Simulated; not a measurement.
## F-terminated Sn(111) slab, 1 bilayer: phonon inputs changed

Wanted: the effect of changed and faulty phonon settings on F-terminated Sn(111) slab, 1 bilayer.

Calculated with an electronic-structure code; DFT PBE, scalar-relativistic, plane waves, PAW; PAW set soft_1.

Most raw output is cut from this account.

**1. The starting structure**

The cell holds 4 atoms: 2 F and 2 Sn. Cell: a = 5.021 Å, b = 5.021 Å, c = 33.474 Å, α = 90.0°, β = 90.0°, γ = 120.0°. Vacuum lies along c.

**2. Linear response at the zone centre**

The cell comes from relaxations at this level that are not shown. The zone centre comes first: it holds the modes that light can see, as far as symmetry allows. No field response is asked, since the mesh shows no gap.

input.yaml reads:

```yaml
crystal:
  lattice:
    - [5.021085434, 0.0, 0.0]
    - [-2.510542717, 4.3483875404, 0.0]
    - [0.0, 0.0, 33.473511648]
  atoms:
    - { symbol: F, position: [0.0, 0.0, 0.1998635553] }
    - { symbol: F, position: [0.3333333333, 0.6666666667, 0.3329980753] }
    - { symbol: Sn, position: [0.0, 0.0, 0.2585052223] }
    - { symbol: Sn, position: [0.3333333333, 0.6666666667, 0.2743564083] }
  periodic: [true, true, false]
kpoints:
  mp_grid: { grid: [12, 12, 1] }
hamiltonian:
  xc: pbe
  pseudopotentials: { kind: paw, paw: { folder: soft_1 } }
scf:
  occupations: { method: methfessel_paxton, width: 0.2 }
output:
  eigenvalues: true
phonons:
  method: dfpt
```

Run with:

```console
> dft run input.yaml --threads 4 --pin off --max-ram 16384MiB --backend cpu --events-out ev --progress --plain --runs-dir out
```

Run time: 3.6 min. Hardware: 4 threads of Arm Neoverse V1, shared host; peak memory 3 GiB.

This step gave:

* gap on the k-mesh: 0 eV
* sum-rule residual before enforcement: 1.53e-4 eV/Å²
* point group: -3m
* area per atom: 5.458 Å²
* highest optical mode at the zone centre (no LO-TO term): 578.9 cm⁻¹
* lowest optical zone-centre mode: 53.23 cm⁻¹

Patterns of degenerate modes are one choice out of their space. Modes at Γ, with each element's share of the kinetic energy:

```csv
mode,frequency (cm⁻¹),symmetry,F %,Sn %
1,0.0,acoustic,14,86
2,0.0,acoustic,14,86
3,0.0,acoustic,14,86
4,53.2,Eu,86,14
5,53.2,Eu,86,14
6,83.6,Eg,93,7
7,83.6,Eg,93,7
8,94.2,A1g,13,87
9,169.8,Eg,7,93
10,169.8,Eg,7,93
11,565.6,A1g,87,13
12,578.9,A2u,86,14
```

Displacements in mode 5 (53.2 cm⁻¹), the largest set to 1:
```
F1  -0.07  1.00  0.00
F2  -0.07  1.00  0.00
Sn3  0.01 -0.16  0.00
Sn4  0.01 -0.16  0.00
```

Displacements in mode 10 (169.8 cm⁻¹), the largest set to 1:
```
F1   0.01 -0.67  0.00
F2  -0.01  0.67  0.00
Sn3 -0.01  1.00  0.00
Sn4  0.01 -1.00  0.00
```

Before it was imposed, the acoustic sum rule was missed by 1.5e-4 eV/Å². Small misses are needed for a sound result but don't prove that mesh and cutoff are converged. The lowest optical mode is real, 53.2 cm⁻¹.

**3. Response at finite wavevector**

Stability and thermal properties need the whole zone. Linear response on a 3×3×1 q mesh gives force constants as far as a supercell of that size would.

input.yaml, as its differences from that of step 2:

```diff
@@ -22 +22,11 @@
   method: dfpt
+  qmesh: [3, 3, 1]
+  temperatures: { t_max: 1000, t_step: 50 }
+  qpath:
+    path:
+      - [0.0, 0.0, 0.0]
+      - [0.5, 0.0, 0.0]
+      - [0.33333333, 0.33333333, 0.0]
+      - [0.0, 0.0, 0.0]
+    npoints: 10
+  dielectric: false
```

The job ended after 17 min (4 threads; peak memory 3.9 GiB; 67 min of CPU time).

This step gave:

```yaml
sum_rule_residual_before_enforcement: 8.67e-5 eV/Å²
lowest_frequency_on_the_path: 0 cm⁻¹
highest_frequency_on_the_path_or_at_a_solved_wavevector: 578.9 cm⁻¹
mean_frequency: 162.2 cm⁻¹
lowest_mode_on_the_q_mesh_acoustic_modes_at_gamma_apart: 11.42 cm⁻¹
zero_point_energy_per_atom: 30.15 meV
heat_capacity_at_300_k: 22.75 J/(mol atoms K)
vibrational_entropy_at_300_k: 47.04 J/(mol atoms K)
edges_of_the_widest_gap_between_branches_on_path_and_mesh: 178, 548.5 cm⁻¹
```

Frequencies (cm⁻¹) solved at each irreducible wavevector; negative means imaginary. Frequencies by wavevector, by row:

```
q in reciprocal lattice units  star  mode 1  mode 2  mode 3  mode 4  mode 10  mode 11  mode 12
                        0 0 0     1       0       0       0    53.2    169.8    565.6    578.9
                   0 0.3333 0     6    11.4    23.3    37.3    52.8      175    551.5      557
              0.3333 0.3333 0     2    20.8    20.8    35.1    59.9      178    550.5    550.5
```

Symmetry leaves 3 wavevectors to solve. The lowest mode among them, the acoustic zeros apart, lies at q = (0, 0.333, 0) and is real, 11.4 cm⁻¹.

**4. Test: Raman by displacements**

The change under test: Raman by displacements. Against the base run the input also has a cap on SCF iterations.

This step: DFT PBE, scalar-relativistic, plane waves, PAW.

input.yaml, the sections that differ from step 3:

```yaml
scf:
  occupations: { method: methfessel_paxton, width: 0.2 }
  max_iter: 90
phonons:
  method: fd
  supercell: [1, 1, 1]
  raman: true
# crystal, kpoints, hamiltonian, output: as in step 3
```

Run time: 0.02 s. Hardware: 4 threads; peak memory 0.033 GiB.

The program refused the input before any cycle.

The program's message: “Error: invalid value for `phonons.raman`: set with method: fd — Raman tensors are formed of the response to a field inside a basis, which finite displacements do not solve; remove raman or use method: …”

The fault put into the input: Raman tensors asked of finite displacements.

**5. Test: Fermi-Dirac smearing 0.25 eV**

The change under test: Fermi-Dirac smearing 0.25 eV. Smearing changes how the states near the Fermi level or the gap screen a displacement. Against the base run the input also has a 2×2×1 q mesh.

This step: DFT PBE, scalar-relativistic, plane waves, PAW; PAW set soft_1.

input.yaml, the sections that differ from step 4:

```yaml
scf:
  occupations: { method: fermi_dirac, width: 0.25 }
phonons:
  method: dfpt
  qmesh: [2, 2, 1]
  temperatures: { t_max: 1000, t_step: 50 }
  qpath:
    path:
      - [0.0, 0.0, 0.0]
      - [0.5, 0.0, 0.0]
      - [0.33333333, 0.33333333, 0.0]
      - [0.0, 0.0, 0.0]
    npoints: 10
  dielectric: false
# crystal, kpoints, hamiltonian, output: as in step 4
```

Run time: 5.9 min. Hardware: 4 threads; peak memory 3.1 GiB.

The run was cut off at the time limit after its SCF cycle had converged; no result of it is taken.

The program's message: “Warning: r”

**6. What came out**

* highest optical mode at the zone centre (no LO-TO term), base: 579 cm⁻¹
* lowest optical zone-centre mode, base: 53.2 cm⁻¹

With Raman by displacements the run was refused at the start: Raman tensors asked of finite displacements. With Fermi-Dirac smearing 0.25 eV the run was stopped at its time limit after 355 s, which says nothing on the setting. With no gap, or one that is small against the smearing, the frequencies hang on the k mesh and the smearing, most of all near Kohn anomalies. In a sheet or slab the interpolated bending branch near Γ is rough, since the rotational sum rule isn't imposed. A semilocal functional can close a gap that the real compound would have, so the metallic treatment may be an artefact of the level. Spin-orbit coupling is left out, which can matter for the heavy elements here. A phonon run warned that its eigensolver left some bands unconverged in a pass. The starting cell was built on a prototype and not taken from a measurement. These are harmonic frequencies at zero temperature: anharmonic shifts, linewidths and thermal expansion are left out.

[Logs are printed without paths, hosts, clocks, repeated set-up lines and the standing remarks that a program may print on its own settings, such as how far it seeks lower states.]

[Hosts, paths, dates, database ids (printed as entryN), source tags and the programs' standing remarks are cut or masked in the printed files.]
